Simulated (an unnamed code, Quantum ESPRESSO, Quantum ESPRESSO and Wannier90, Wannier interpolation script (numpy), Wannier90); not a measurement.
**2H CrTe2 monolayer: intrinsic Hall effects**

Aim: the intrinsic anomalous Hall and Nernst conductivities of 2H CrTe2 monolayer, and how far they are converged.

Method: PBE, plane waves, spinors with spin–orbit coupling; Wannier interpolation, in Quantum ESPRESSO and Wannier90.

This is a report of a sequence of runs, with most program output left out.

### Step 1. The structure

The cell holds 3 atoms: 1 Cr and 2 Te. Its edges and angles: a = 3.529 Å, b = 3.529 Å, c = 16.590 Å, α = 90.0°, β = 90.0°, γ = 120.0°. own sheet built from covalent radii, 13 A of vacuum; start for a relaxation. Vacuum lies along c.

 

### Step 2. Coarse relaxation

The built sheet is only a guess, so atoms and in-plane cell are relaxed first, cheaply: no spin–orbit coupling and a coarse mesh. The height of the cell is held.

input.yaml reads:

```yaml
crystal:
  lattice:
    - [3.52898, 0.0, 0.0]
    - [-1.76449, 3.056186, 0.0]
    - [0.0, 0.0, 16.59]
  atoms:
    - { symbol: Cr, position: [0.0, 0.0, 0.5], spin: 3.0 }
    - { symbol: Te, position: [0.33333333, 0.66666667, 0.60812708] }
    - { symbol: Te, position: [0.33333333, 0.66666667, 0.39187292] }
magnetization:
  spin_polarized: true
kpoints:
  mp_grid: { grid: [6, 6, 1] }
scf:
  occupations: { method: fermi_dirac, width: 0.05 }
  max_iter: 100
hamiltonian:
  xc: pbe
relax:
  adjacent_minimum: "off"
  f_tol: 0.05
  max_steps: 40
  cell: { fix: [c, alpha, beta] }
```

Launch:

```sh
$ dft run input.yaml --threads 4 --pin off --max-ram 10240MiB --backend cpu --events-out ev --progress --plain --runs-dir out
```

The job ended after 19 s (4 threads of Arm Neoverse N1, shared host; peak memory 0.52 GiB).

The steps of the relaxation:

```csv
step,energy less that of the first step (eV),largest force component (eV/Å),pressure (GPa),volume (Å³)
1,0.0000,0.4485,0.38,178.93
2,-0.0228,0.8829,1.00,195.88
3,-0.0961,0.0120,0.16,189.86
4,-0.0974,0.0479,-0.01,191.28
5,-0.0978,0.0067,-0.01,192.03
6*,-0.0992,0.0068,0.00,192.03
```

Relaxation steps marked * repeat the geometry before them on a plane-wave basis chosen anew for their cell, so energy and pressure can jump there.

Forces are held to the 12 operations that the run works with; a distortion that breaks them can't arise in this run.

```csv
cell as run,before,after,change
a (Å),3.529,3.656,+3.6 %
b (Å),3.529,3.656,+3.6 %
```

The atoms that moved most (Å, along periodic axes as changes of fractional coordinates times the final cell, across vacuum about the mean position):

```csv
atom,dx,dy,dz,length
Te3,0.000,0.000,0.098,0.098
Te2,0.000,0.000,-0.098,0.098
```

The relaxed structure:

```xyz
3
Lattice="3.6560 0.0000 0.0000 -1.8280 3.1661 0.0000 0.0000 0.0000 16.5900" Properties=species:S:1:pos:R:3
Cr    0.0000    0.0000    8.2950
Te    0.0000    2.1108    9.9908
Te    0.0000    2.1108    6.5992
```

### Step 3. Relaxation

A finer mesh and a tighter force limit carry the relaxation on; a new start also renews the basis for the changed cell.

input.yaml, the sections that differ from step 2:

```yaml
crystal:
  lattice:
    - [3.6559511157, 0.0, 0.0]
    - [-1.8279755578, 3.1661465412, 0.0]
    - [0.0, 0.0, 16.59]
  atoms:
    - { symbol: Cr, position: [0.0, 0.0, 0.5], spin: 3.0 }
    - { symbol: Te, position: [0.3333333333, 0.6666666667, 0.6022209986] }
    - { symbol: Te, position: [0.3333333333, 0.6666666667, 0.3977790014] }
kpoints:
  mp_grid: { grid: [8, 8, 1] }
relax:
  adjacent_minimum: "off"
  f_tol: 0.01
  max_steps: 60
  cell: { fix: [c, alpha, beta] }
# magnetization, scf, hamiltonian: as in step 2
```

Wall time 20 s (4 threads); peak memory 0.53 GiB; 73 s of CPU time.

Little changed from the start: no atom moved by 0.005 Å and no cell edge by 0.1 %.

The relaxations use PAW potentials, the runs below norm-conserving ones.

### Step 4. Self-consistent run

Without spin–orbit coupling the anomalous Hall conductivity of a collinear magnet vanishes, so the run uses two-component states. It also sets the energy scale for the windows of the Wannier step. With the coupling on, the direction of the moments lowers the symmetry and decides which components may be finite.

Starting order: parallel moments, majority spin along (0.00, 0.00, 1.00).

scf.in reads:

```
&control
  calculation = 'scf', prefix = 'w', outdir = './tmp', pseudo_dir = './pseudo'
/
&system
  ibrav = 0, nat = 3, ntyp = 2
  ecutwfc = 80
  occupations = 'smearing', smearing = 'fd', degauss = 0.003675
  nbnd = 59
  noncolin = .true., lspinorb = .true.
  starting_magnetization(1) = 0.321, angle1(1) = 0.0000, angle2(1) = 0.0000
/
&electrons
  conv_thr = 1e-09, mixing_beta = 0.7, mixing_mode = 'TF', electron_maxstep = 100
/
CELL_PARAMETERS angstrom
 3.65856623 -0.00000000 -0.00000000
 -1.82928311 3.16841129 -0.00000000
 -0.00000000 -0.00000000 16.59000000
ATOMIC_SPECIES
 Cr 1.0 Cr.upf
 Te 1.0 Te.upf
ATOMIC_POSITIONS crystal
 Cr 0.00000000 -0.00000000 0.50000000
 Te 0.33333333 0.66666667 0.60199691
 Te 0.33333333 0.66666667 0.39800309
K_POINTS automatic
 7 7 1 0 0 0
```

Launch:

```sh
$ OMP_NUM_THREADS=1 mpirun -n 4 pw.x -nk 4 -in scf.in > scf.out
```

Read from the output:

```yaml
fermi_energy: 1.357 eV
magnetization: 0, 0, 2.07 μB
absolute_magnetization: 3.34 μB
```

Spin moment in the sphere by atom:

```csv
atom,x (μB),y (μB),z (μB),size
Cr1,0.00,0.00,2.47,2.47
Te2,0.00,0.00,-0.19,0.19
Te3,0.00,0.00,-0.19,0.19
```

The run ends ferromagnetic, in the typed pattern.

### Step 5. States along a path

A path that lies mostly off the mesh serves as the test of the interpolation.

bands.in reads:

```
&control
  calculation = 'bands', prefix = 'w', outdir = './tmp', pseudo_dir = './pseudo', verbosity = 'low'
/
&system
  ibrav = 0, nat = 3, ntyp = 2
  ecutwfc = 80
  occupations = 'smearing', smearing = 'fd', degauss = 0.003675
  nbnd = 59
  noncolin = .true., lspinorb = .true.
  starting_magnetization(1) = 0.321, angle1(1) = 0.0000, angle2(1) = 0.0000
/
&electrons
  conv_thr = 1e-09, mixing_beta = 0.7, mixing_mode = 'TF', electron_maxstep = 100, diago_full_acc = .true.
/
CELL_PARAMETERS angstrom
 3.65856623 -0.00000000 -0.00000000
 -1.82928311 3.16841129 -0.00000000
 -0.00000000 -0.00000000 16.59000000
ATOMIC_SPECIES
 Cr 1.0 Cr.upf
 Te 1.0 Te.upf
ATOMIC_POSITIONS crystal
 Cr 0.00000000 -0.00000000 0.50000000
 Te 0.33333333 0.66666667 0.60199691
 Te 0.33333333 0.66666667 0.39800309
K_POINTS crystal_b
4
 0.00000000 0.00000000 0.00000000 10
 0.50000000 0.00000000 -0.00000000 10
 0.33333333 0.33333333 -0.00000000 10
 0.00000000 0.00000000 0.00000000 10
```

Launch:

```sh
$ OMP_NUM_THREADS=1 mpirun -n 4 pw.x -nk 4 -in bands.in > bands.out
```

### Step 6. Non-self-consistent run

This interface needs every point of a uniform mesh, without symmetry, and many empty states for the outer window.

nscf.in reads:

```
&control
  calculation = 'nscf', prefix = 'w', outdir = './tmp', pseudo_dir = './pseudo', verbosity = 'low'
/
&system
  ibrav = 0, nat = 3, ntyp = 2
  ecutwfc = 80
  occupations = 'smearing', smearing = 'fd', degauss = 0.003675
  nbnd = 122
  noncolin = .true., lspinorb = .true.
  starting_magnetization(1) = 0.321, angle1(1) = 0.0000, angle2(1) = 0.0000
  nosym = .true., noinv = .true.
/
&electrons
  conv_thr = 1e-09, mixing_beta = 0.7, mixing_mode = 'TF', electron_maxstep = 100, diago_full_acc = .true.
/
CELL_PARAMETERS angstrom
 3.65856623 -0.00000000 -0.00000000
 -1.82928311 3.16841129 -0.00000000
 -0.00000000 -0.00000000 16.59000000
ATOMIC_SPECIES
 Cr 1.0 Cr.upf
 Te 1.0 Te.upf
ATOMIC_POSITIONS crystal
 Cr 0.00000000 -0.00000000 0.50000000
 Te 0.33333333 0.66666667 0.60199691
 Te 0.33333333 0.66666667 0.39800309
K_POINTS crystal
16
 0.0000000000 0.0000000000 0.0000000000 0.06250000
 0.0000000000 0.2500000000 0.0000000000 0.06250000
 0.0000000000 0.5000000000 0.0000000000 0.06250000
 ... (the rest of the uniform mesh)
```

Launch:

```sh
$ OMP_NUM_THREADS=1 mpirun -n 4 pw.x -nk 4 -in nscf.in > nscf.out
```

### Step 7. Overlaps, projections and spin matrices

Overlaps between neighbouring points give spreads and the position operator; the spin matrices serve the spin current.

pw2wan.in reads:

```
&inputpp
  outdir = './tmp', prefix = 'w', seedname = 'w'
  write_mmn = .true., write_amn = .true., write_spn = .true., spn_formatted = .true.
/
```

Launch:

```sh
$ OMP_NUM_THREADS=1 mpirun -n 4 pw2wannier90.x -in pw2wan.in > pw2wannier90.out
```

### Step 8. Wannier90

The subspace is chosen for smoothness across the zone with the frozen states kept; with no localisation steps the functions are the projections of the trial orbitals on that subspace.

w.win reads:

```
num_wann = 28
num_bands = 94
exclude_bands = 1-28
dis_win_max = 19.76
dis_froz_max = 4.36
dis_num_iter = 100
dis_conv_tol = 1e-7
dis_mix_ratio = 0.8
num_iter = 0
conv_tol = 1e-6
conv_window = 4
num_print_cycles = 50
guiding_centres = true
spinors = true
spn_formatted = true
write_u_matrices = true
begin projections
f=0.000000,-0.000000,0.500000:s;d
f=0.333333,0.666667,0.601997:s;p
f=0.333333,0.666667,0.398003:s;p
end projections
begin unit_cell_cart
ang
 3.65856623 -0.00000000 -0.00000000
 -1.82928311 3.16841129 -0.00000000
 -0.00000000 -0.00000000 16.59000000
end unit_cell_cart
begin atoms_frac
Cr 0.00000000 -0.00000000 0.50000000
Te 0.33333333 0.66666667 0.60199691
Te 0.33333333 0.66666667 0.39800309
end atoms_frac
mp_grid = 4 4 1
begin kpoints
 0.0000000000 0.0000000000 0.0000000000
 0.0000000000 0.2500000000 0.0000000000
 0.0000000000 0.5000000000 0.0000000000
 ... (the rest of the uniform mesh)
end kpoints
```

Launch:

```sh
$ OMP_NUM_THREADS=1 mpirun -n 4 wannier90.x w > wannier90.out
```

Wannier90's subspace iteration was stopped at its cap, which is common practice; the check of the interpolation is the first test of the model.

This step gave:

```
gauge-invariant spread : 35.23 Å²
diagonal spread        : 0.08264 Å²
off-diagonal spread    : 13.70 Å²
total spread           : 49.02 Å²
```

### Step 9. Check of the interpolation

Before any sum the model is held against the path.

w.win reads:

```
(the same file with)
geninterp = true
```

Launch:

```sh
$ OMP_NUM_THREADS=1 postw90.x w > geninterp.out
```

Wannier model against the run's bands. The electronic bands at the labelled points (eV, zero at the Fermi level; # counts the bands kept):

```csv
point,#11,#12,#13,#14,#15,#16,#17,#18
Γ,-0.50,-0.24,0.05,1.42,1.94,2.11,2.44,2.53
halfway,-0.97,-0.79,-0.57,0.12,0.95,0.99,1.06,2.15
M,-1.24,-0.78,-0.75,-0.47,-0.15,0.58,2.00,2.11
halfway,-1.30,-1.20,-0.81,-0.65,-0.05,0.97,1.41,2.14
K,-1.41,-1.02,-0.95,-0.71,0.14,0.76,1.31,2.06
halfway,-1.29,-0.80,-0.65,0.01,0.49,0.98,1.04,2.04
Γ,-0.50,-0.24,0.05,1.42,1.94,2.11,2.44,2.53
```

The same for DFT:

```csv
point,#11,#12,#13,#14,#15,#16,#17,#18
Γ,-0.50,-0.24,0.05,1.42,1.94,2.11,2.44,2.53
M,-1.24,-0.78,-0.75,-0.47,-0.15,0.58,2.00,2.11
K,-1.40,-1.03,-0.97,-0.71,0.17,0.89,1.25,2.10
Γ,-0.50,-0.24,0.05,1.42,1.94,2.11,2.44,2.53
```

This step gave:

```yaml
miss_along_the_path_near_the_fermi_energy_r_m_s: 0.0301 eV
miss_along_the_path_near_the_fermi_energy_largest: 0.1748 eV
```

### Step 10. Hall conductivity by postw90

postw90 sums the same curvature point by point at zero temperature, here on a coarse mesh as a check of size and sign.

w.win reads:

```
(the same file with)
berry = true
berry_task = ahc
berry_kmesh = 48 48 1
berry_curv_adpt_kmesh = 3
berry_curv_adpt_kmesh_thresh = 200
fermi_energy_min = 0.3575
fermi_energy_max = 2.3575
fermi_energy_step = 0.1
```

Launch:

```sh
$ OMP_NUM_THREADS=1 mpirun -n 4 postw90.x w > ahc.out
```

T = 0 K, mesh [48, 48, 1]. The anomalous Hall conductivity, xy by shift of the Fermi energy, zero at the Fermi energy typed for the model:

```csv
shift of the Fermi energy (eV),"anomalous Hall conductivity, xy (e²/h)"
-1.000,-0.075
-0.900,-0.671
-0.800,0.729
-0.700,1.26
-0.600,1.60
-0.500,0.468
-0.400,0.173
-0.300,0.131
-0.200,0.037
-0.100,-0.096
0.000,-0.128
0.100,-0.033
0.200,-0.027
0.300,-0.029
0.400,-0.05
0.500,-0.088
0.600,-0.119
0.700,-0.167
0.800,-0.194
0.900,-0.209
1.000,2.45
```

The scan is centred on the Fermi energy typed for the model. At zero temperature and on this coarse mesh it is a rough check: at zero shift it gives -0.128 against -0.151 from the script's dense sum.

### Step 11. Sums over the zone

Now the model is summed over the zone. Several meshes show the convergence; the finer ones use the symmetry of the state to skip equivalent points.

A script takes Wannier90's subspace and gauge as they are, with no iterations of its own, and reads the exact spin matrices. Pairs of states closer than 0.02 eV are damped in the spin and orbital sums (the key broadening serves the optics alone). Meshes are rounded to multiples of the Wannier mesh, and the results are averaged over the point group, which imposes its zeros and equalities. The cell holds 16.6 Å along the normal, vacuum included. Logs give S/cm of that cell; tables and results give the sheet's conductance, and components with a current or field along the normal have no meaning. The axis is that of the majority spin, which the programs print as a positive magnetization.

berry.in reads:

```
seed = w
model = wannier90
reduce_mesh = true
fermi_energy = 1.35751
temperature = 100
threads = 4
electrons = 18
moments = -0.000 0.000 2.474  0.000 -0.000 -0.186  -0.000 0.000 -0.186
meshes = 52 52 1  112 112 1  164 164 1
outer_window = -11.33 19.76
frozen_window = -11.33 4.36
broadening = 0.05
plane = -0.5 -0.5 -0.0  1 0 0  0 1 0
plane_points = 61
node_window = 0.2
node_mesh = 14
```

Launch:

```sh
$ python berry.py berry.in
```

Run time: 13 s. Hardware: 4 threads; peak memory 0.14 GiB; 38 s of CPU time.

The model follows the run's bands within 1.5 eV of the Fermi energy to 30 meV r.m.s. and 175 meV at worst, inside the 50 and 400 meV that were set as limits.

On the meshes from coarse to fine the Hall conductance at 100 K reads -0.164, -0.147 and -0.151 e²/h. The last step changes it by about 2 %.

On the meshes from coarse to fine the spin Hall component z:xy at 100 K reads 0.059, 0.055 and 0.057 (hbar/e) e²/h. The value is small, and the last step changes it by about 0.002.

T = 100 K, mesh [164, 164, 1]. The anomalous Hall conductivity, xy by shift of the Fermi energy, zero at the neutral filling:

shift of the Fermi energy (eV), anomalous Hall conductivity, xy (e²/h) and a bar from the least value:
```
    -1.50       1.91 ##############################
    -1.35       0.92 ####################
    -1.20       0.49 ################
    -1.05       0.69 ##################
    -0.95      -1.09 
    -0.80       0.69 ##################
    -0.65       1.53 ##########################
    -0.50       0.32 ##############
    -0.35       0.13 ############
    -0.20       0.06 ###########
    -0.05      -0.13 ##########
     0.00      -0.15 #########
     0.05      -0.09 ##########
     0.20       0.01 ###########
     0.35      -0.02 ###########
     0.50      -0.06 ##########
     0.65      -0.13 ##########
     0.80      -0.19 #########
     0.95      -0.12 ##########
     1.05      -0.02 ###########
     1.20      -0.73 ####
     1.35      -0.77 ###
     1.50      -0.70 ####
```

T = 100 K, mesh [164, 164, 1]. Spin Hall conductivity, z:xy against shift of the Fermi energy, zero at the neutral filling:

shift of the Fermi energy (eV), spin Hall conductivity, z:xy ((hbar/e) e²/h) and a bar from the least value:
```
    -1.50     -0.197 #
    -1.35      0.711 #########################
    -1.20      0.667 ########################
    -1.05      0.320 ###############
    -0.95     -0.238 
    -0.80      0.410 #################
    -0.65      0.888 ##############################
    -0.50      0.334 ###############
    -0.35      0.065 ########
    -0.20     -0.047 #####
    -0.05      0.030 #######
     0.00      0.057 ########
     0.05      0.053 ########
     0.20      0.023 #######
     0.35      0.039 #######
     0.50      0.062 ########
     0.65      0.075 ########
     0.80      0.088 #########
     0.95      0.111 #########
     1.05      0.148 ##########
     1.20      0.334 ###############
     1.35      0.406 #################
     1.50      0.394 #################
```

Sign(Ω) log10(1 + |Ω|/Å²), Ω along z of the filled states over k along [1.0, 0.0, 0.0] and k along [0.0, 1.0, 0.0].

Ten even steps from '0' (-1.44) to '9' (1.72), each cell a mean:
```
455555666555554333333323333333
344555566655554333333222233333
332456789987654333333222222333
332235677666654322333223332233
331123443222344422133322333223
331013443211234442102332222223
331004555322223555310133332233
331005666543334566652012333333
331114666654334456665211233333
332223566654444445666532223333
333334455554467654455543333333
554455543334346763443334555455
555556653223334553333223566555
555555676212234444433212377655
555555569732224555543222289655
666666666884333566665433389666
666666666678654556666544578666
666656666556655445666544566655
566655666555554332122122345555
556666666655554322100001223555
555566666655554332222222223345
555556666555554333333333333334
```
Columns: k along [1.0, 0.0, 0.0] from -0.5 to 0.5; rows upwards: k along [0.0, 1.0, 0.0] from -0.5 to 0.5.

### Step 12. Spin Hall conductivity by postw90

postw90 gives one component by its own formula, as a check of size and sign.

w.win reads:

```
(the same file with)
berry = true
berry_task = shc
shc_method = qiao
berry_kmesh = 48 48 1
shc_alpha = 1
shc_beta = 2
shc_gamma = 3
kubo_adpt_smr = false
kubo_smr_fixed_en_width = 0.1
fermi_energy_min = 0.3575
fermi_energy_max = 2.3575
fermi_energy_step = 0.1
```

Launch:

```sh
$ OMP_NUM_THREADS=1 mpirun -n 4 postw90.x w > shc.out
```

T = 0 K, mesh [48, 48, 1]. The spin Hall conductivity, z:xy by shift of the Fermi energy, zero at the Fermi energy typed for the model:

```csv
shift of the Fermi energy (eV),"spin Hall conductivity, z:xy ((hbar/e) e²/h)"
-1.000,0.251
-0.900,-0.069
-0.800,0.354
-0.700,0.669
-0.600,0.664
-0.500,0.224
-0.400,0.078
-0.300,-0.008
-0.200,-0.046
-0.100,-0.018
0.000,0.019
0.100,0.018
0.200,0.023
0.300,0.027
0.400,0.039
0.500,0.057
0.600,0.063
0.700,0.072
0.800,0.075
0.900,0.076
1.000,0.152
```

The scan is centred on the Fermi energy typed for the model. At zero temperature and on this coarse mesh it is a rough check: at zero shift it gives 0.019 against 0.057 from the script's dense sum.

### Step 13. A check by hand

The log gives -35.3 S/cm for a cell 16.59 Å high. A sheet's conductance is that value times the height: -35.3 S/cm × 16.59×10⁻⁸ cm = -0.586×10⁻⁵ S. One quantum is e²/h = 3.874×10⁻⁵ S, so the sheet carries -0.151 e²/h, whatever the vacuum.

### Step 14. Results

* state: ferromagnetic
* anomalous Hall conductivity at 100 K, σ_xy: -0.151 e²/h
* anomalous Nernst conductivity at 100 K: -0.058 nA/K, in doubt
* spin Hall conductivity z:xy (spin:current,field) at 100 K: 0.057 (hbar/e) e²/h
* Wannier functions: 28, miss along the path 30 meV r.m.s. near the Fermi energy

What this shows: At 100 K the intrinsic Hall conductivity of the sheet is -0.151 e²/h. The spin Hall conductivity z:xy is 0.057 (hbar/e) e²/h. In doubt: the Nernst value (not checked against a second model). A shift of the Fermi energy by ±0.1 eV moves the largest component between -0.151 and -0.031 e²/h, so doping, disorder or another functional can change it much. The curvature on the map reaches about 108 Å². In the results only the spin Hall component with the spin along the moments is given; where spin–orbit splittings are small, it also hangs on the damping of close pairs (0.02 eV here). Only the intrinsic part is computed; wherever there are carriers, scattering adds side-jump and skew parts of either sign. The typed magnetic state was kept; it was not shown to be the lowest, and a real sample may order otherwise.

[Logs and program files are shortened in this print: banners, set-up blocks, solver, clock and traceback lines can be left out without a mark of their own.]

[Logs are printed without paths, hosts, clocks, repeated set-up lines and the standing remarks that a program may print on its own settings, such as how far it seeks lower states.]

[Hosts, paths, dates, database ids (printed as entryN), source tags and the programs' standing remarks are cut or masked in the printed files.]

[Where a cell is said to come from a database of computed structures, the database is the Materials Project.]

[Lattice constants of own cells that a recipe calls measured were typed without a cited source.]

[This study's Quantum ESPRESSO runs used version 7.5.]
